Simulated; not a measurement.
# Gap series from Pd(111) / 4.75 Å vacuum / Pd(111), part 2 of 2

Aim: how fast does the conductance fall with the vacuum gap, starting from Pd(111) / 4.75 Å vacuum / Pd(111)?

unnamed code; plane-wave DFT, LDA, PAW files; density and current solved under bias between two reservoirs (Landauer), atoms on ideal sites; PAW set soft_1.

So far, I/V at the lowest positive bias, per cell (G₀): step 2 (the sweep at 4.75 Å) 0.0745.

### Step 3. The sweep at 6.5 Å, gap 6.5 A, plane to plane

The electrodes are moved to 6.5 Å; the physical settings stay.

The cell differs from the one that the last finished run ended in (c 63.666 → 65.416 Å).

input.yaml

```yaml
crystal:
  lattice:
    - [2.7505039575, 0.0, 0.0]
    - [-1.3752519787, 2.3820063004, 0.0]
    - [0.0, 0.0, 65.4155415419]
  atoms:
    - { symbol: Pd, position: [0.0, 0.0, 0.1070082099] }
    - { symbol: Pd, position: [0.3333333333, 0.6666666667, 0.1413391506] }
    - { symbol: Pd, position: [0.6666666667, 0.3333333333, 0.1756700913] }
    - { symbol: Pd, position: [0.0, 0.0, 0.210001032] }
    - { symbol: Pd, position: [0.3333333333, 0.6666666667, 0.2443319727] }
    - { symbol: Pd, position: [0.6666666667, 0.3333333333, 0.2786629134] }
    - { symbol: Pd, position: [0.0, 0.0, 0.3129938541] }
    - { symbol: Pd, position: [0.3333333333, 0.6666666667, 0.3473247948] }
    - { symbol: Pd, position: [0.6666666667, 0.3333333333, 0.3816557354] }
    - { symbol: Pd, position: [0.0, 0.0, 0.4159866761] }
    - { symbol: Pd, position: [0.3333333333, 0.6666666667, 0.4503176168] }
    - { symbol: Pd, position: [0.0, 0.0, 0.5496823832] }
    - { symbol: Pd, position: [0.3333333333, 0.6666666667, 0.5840133239] }
    - { symbol: Pd, position: [0.6666666667, 0.3333333333, 0.6183442646] }
    - { symbol: Pd, position: [0.0, 0.0, 0.6526752052] }
    - { symbol: Pd, position: [0.3333333333, 0.6666666667, 0.6870061459] }
    - { symbol: Pd, position: [0.6666666667, 0.3333333333, 0.7213370866] }
    - { symbol: Pd, position: [0.0, 0.0, 0.7556680273] }
    - { symbol: Pd, position: [0.3333333333, 0.6666666667, 0.789998968] }
    - { symbol: Pd, position: [0.6666666667, 0.3333333333, 0.8243299087] }
    - { symbol: Pd, position: [0.0, 0.0, 0.8586608494] }
    - { symbol: Pd, position: [0.3333333333, 0.6666666667, 0.8929917901] }
kpoints:
  mp_grid: { grid: [8, 8, 1] }
hamiltonian:
  xc: lda
  pseudopotentials: { kind: paw, paw: { folder: soft_1 }, xc_functional: pbe }
scf:
  occupations: { method: fermi_dirac, width: 0.1 }
  max_iter: 80
output:
  current_voltage:
    leads: [[4, 5], [15, 16]]
    bias: [0.6]
    kmesh: [18, 18]
    de: 0.036
    electrode_ends: [10, 11]
  write_potential: true
  write_density: true
  volumetric_format: npy
```

Started as:

```sh
> dft run input.yaml --threads 4 --pin off --max-ram 15360MiB --backend cpu --events-out ev --progress --plain --runs-dir out
```

Numbers of over 12 decimals in the logs are rounded to 6 here.

Log:

```text
[...]
Crystal: 22 atoms, lattice volume = 428.584 Å³
Basis set: ecut = 420 eV, 8373 PW (Γ)
Bands: 238, of which v1, the nominal top of the filled ones, is band 198 counted from 1 (197 counted from 0)
Symmetry: 12 space group operations
[...]
k-points: 10 of 64
[...]
k-point 9: bands = [... 194 lower, 13.2163, 13.2163, 13.2302, 13.2302, 18.0409, 18.0410, 18.0914, 18.0915, ... 36 higher]
--- Current–voltage curve ---
[...]
electrodes : end at 29.46 and 35.96 Å
  density    : 274 bands, filled at a thermal energy of 1.000e-1 eV; current at 300 K
[...]
+0.6     1.0077e-7           8.6705e-8            1.0068e-7      1.2324e-10     +0.599           6.08e-3           25.8   13
  At 0 V the conductance is 1.3488e-7 S, 2.0587e12 S/m².
[key lines of the parts left out:]
SCF converged after 14 iterations
Free energy (F): -150578.906337 eV
Fermi energy:    13.276926 eV
```

Elapsed: 3.9 min, on 4 threads of AMD EPYC 7R13 (Zen 3), shared host; peak memory 3.4 GiB; 13 min of CPU time.

Numbers from this step:

```yaml
free_energy: -150578.9063 eV
energy_at_zero_smearing: -150578.2037 eV
fermi_energy: 13.28 eV
conductance_at_0_v: 2.06e12 S/m²
conductance_at_0_v_per_cell: 0.001741 G₀
current_at_0p6_v: 1.01e-7 A
voltage_drop_at_0p6_v: 0.5992 V
i_v_at_the_lowest_positive_bias_per_cell: 0.002168 G₀
```

Cell area 6.552 Å². The current through one cell, I by bias:

```csv
bias (V),"current through one cell, I (nA)"
0.000,0
0.600,101
```

I/V at 0.6 V is 0.002168 G0 per cell, against 0.07449 at 4.75 Å.

### Step 4. Gap of 3.25 Å, plane to plane

The gap changes to 3.25 Å.

The cell differs from the one that the last finished run ended in (c 65.416 → 62.166 Å).

input.yaml, the sections that differ from step 3:

```yaml
crystal:
  lattice:
    - [2.7505039575, 0.0, 0.0]
    - [-1.3752519787, 2.3820063004, 0.0]
    - [0.0, 0.0, 62.1655415419]
  atoms:
    - { symbol: Pd, position: [0.0, 0.0, 0.1126025741] }
    - { symbol: Pd, position: [0.3333333333, 0.6666666667, 0.1487283284] }
    - { symbol: Pd, position: [0.6666666667, 0.3333333333, 0.1848540827] }
    - { symbol: Pd, position: [0.0, 0.0, 0.2209798369] }
    - { symbol: Pd, position: [0.3333333333, 0.6666666667, 0.2571055912] }
    - { symbol: Pd, position: [0.6666666667, 0.3333333333, 0.2932313454] }
    - { symbol: Pd, position: [0.0, 0.0, 0.3293570997] }
    - { symbol: Pd, position: [0.3333333333, 0.6666666667, 0.3654828539] }
    - { symbol: Pd, position: [0.6666666667, 0.3333333333, 0.4016086082] }
    - { symbol: Pd, position: [0.0, 0.0, 0.4377343625] }
    - { symbol: Pd, position: [0.3333333333, 0.6666666667, 0.4738601167] }
    - { symbol: Pd, position: [0.0, 0.0, 0.5261398833] }
    - { symbol: Pd, position: [0.3333333333, 0.6666666667, 0.5622656375] }
    - { symbol: Pd, position: [0.6666666667, 0.3333333333, 0.5983913918] }
    - { symbol: Pd, position: [0.0, 0.0, 0.6345171461] }
    - { symbol: Pd, position: [0.3333333333, 0.6666666667, 0.6706429003] }
    - { symbol: Pd, position: [0.6666666667, 0.3333333333, 0.7067686546] }
    - { symbol: Pd, position: [0.0, 0.0, 0.7428944088] }
    - { symbol: Pd, position: [0.3333333333, 0.6666666667, 0.7790201631] }
    - { symbol: Pd, position: [0.6666666667, 0.3333333333, 0.8151459173] }
    - { symbol: Pd, position: [0.0, 0.0, 0.8512716716] }
    - { symbol: Pd, position: [0.3333333333, 0.6666666667, 0.8873974259] }
# kpoints, hamiltonian, scf, output: as in step 3
```

Log:

```text
[...]
Crystal: 22 atoms, lattice volume = 407.291 Å³
Basis set: ecut = 420 eV, 7977 PW (Γ)
Bands: 238, of which v1, the nominal top of the filled ones, is band 198 counted from 1 (197 counted from 0)
Symmetry: 12 space group operations
[...]
k-points: 10 of 64
[...]
k-point 2: bands = [... 194 lower, 13.4562, 13.4660, 13.5788, 13.5916, 13.5951, 13.7843, 13.8003, 13.8355, ... 36 higher]
  k-point 9: bands = [... 194 lower, 14.1907, 14.1916, 14.2006, 14.2079, 19.0155, 19.0164, 19.0622, 19.0671, ... 36 higher]
--- Current–voltage curve ---
[...]
electrodes : end at 29.46 and 32.71 Å
  density    : 278 bands, filled at a thermal energy of 1.000e-1 eV; current at 300 K
[...]
At 0 V the conductance is 3.9516e-5 S, 6.0314e14 S/m².
[key lines of the parts left out:]
SCF converged after 14 iterations
Free energy (F): -150579.470956 eV
Fermi energy:    14.251274 eV
```

Run time: 3.8 min. Hardware: 4 threads; peak memory 3.3 GiB.

This step gave:

```
free energy                               : -150579.4710 eV
energy at zero smearing                   : -150578.7692 eV
Fermi energy                              : 14.25 eV
conductance at 0 V                        : 6.03e14 S/m²
conductance at 0 V per cell               : 0.5100 G₀
current at 0.6 V                          : 2.07e-5 A
voltage drop at 0.6 V                     : 0.4997 V
I/V at the lowest positive bias, per cell : 0.4457 G₀
```

Cell area 6.552 Å². The current through one cell, I by bias:

```csv
bias (V),"current through one cell, I (μA)"
0.000,0
0.600,20.7
```

I/V at 0.6 V is 0.4457 G0 per cell, against 0.002168 at 6.5 Å.

By hand for the two widest gaps: β = ln(0.0745/0.00217) / (6.5 − 4.75) Å = 2.02 Å⁻¹, and ħ²β²/8m = 0.9525 eV Å² × β² = 3.89 eV.

### Step 5. Cost and result by level

Times are for 4 threads of AMD EPYC 7R13 (Zen 3), shared host. Results by setting:

```csv
no.,"gap (A, plane to plane)","I/V at the lowest positive bias, per cell (G₀)",current at 0.6 V (A),time,memory (GiB)
1,3.25,0.4457,2.07e-5,3.8 min,3.3
2,4.75,0.07449,3.46e-6,3.8 min,3.7
3,6.5,0.002168,1.01e-7,3.9 min,3.4
```

The runs together. Table of transmission per spin at 0 V, zone mean by energy, zero at the Fermi level:

```csv
energy (eV),3.25,4.75,6.5
-0.288,0.922,0.104,0.00244
-0.252,0.897,0.100,0.00230
-0.216,0.864,0.101,0.00230
-0.180,0.813,0.0940,0.00213
-0.144,0.747,0.0872,0.00206
-0.108,0.697,0.0874,0.00215
-0.072,0.639,0.0733,0.00172
-0.036,0.588,0.0698,0.00172
0.000,0.488,0.0666,0.00172
0.036,0.450,0.0658,0.00174
0.072,0.399,0.0642,0.00176
0.108,0.373,0.0642,0.00180
0.144,0.368,0.0647,0.00184
0.180,0.366,0.0651,0.00188
0.216,0.361,0.0658,0.00194
0.252,0.359,0.0664,0.00199
0.288,0.358,0.0672,0.00205
```

### Step 6. Summary of results

```yaml
i_v_at_0p6_v_gap_3p25_a: 0.4457 G0 per cell
i_v_at_0p6_v_gap_4p75_a: 0.07449 G0 per cell
i_v_at_0p6_v_gap_6p5_a: 0.002168 G0 per cell
decay_constant_beta_over_all_gaps: 1.65 Å⁻¹
decay_constant_beta_between_the_two_widest_gaps: 2.02 Å⁻¹
apparent_barrier_2beta_2_8m_from_the_widest_gaps: 3.89 eV
```

What this shows: Between the two widest gaps the current (at 0.6 V) falls by a factor of 7.5 per ångström (β = 2.0 Å⁻¹), an apparent barrier of 3.9 eV. The gaps are counted from plane to plane of nuclei. Over all gaps β is 1.6 Å⁻¹, lower, since the current saturates towards contact (0.45 G0 per cell at 3.25 Å). An apparent barrier under the work function is expected while the two surface potentials overlap. At 0.6 V the share of the bias that falls between the cuts in the two leads rises from 83 % at 3.25 Å to 99.9 % at 6.5 Å. On every other k-point the current at 6.5 Å differs by up to 14 % (at 0.6 V), so the mesh isn't converged.

[Logs are printed without paths, hosts, clocks, repeated set-up lines and the standing remarks that a program may print on its own settings, such as how far it seeks lower states.]

[Hosts, paths, dates, database ids (printed as entryN), source tags and the programs' standing remarks are cut or masked in the printed files.]
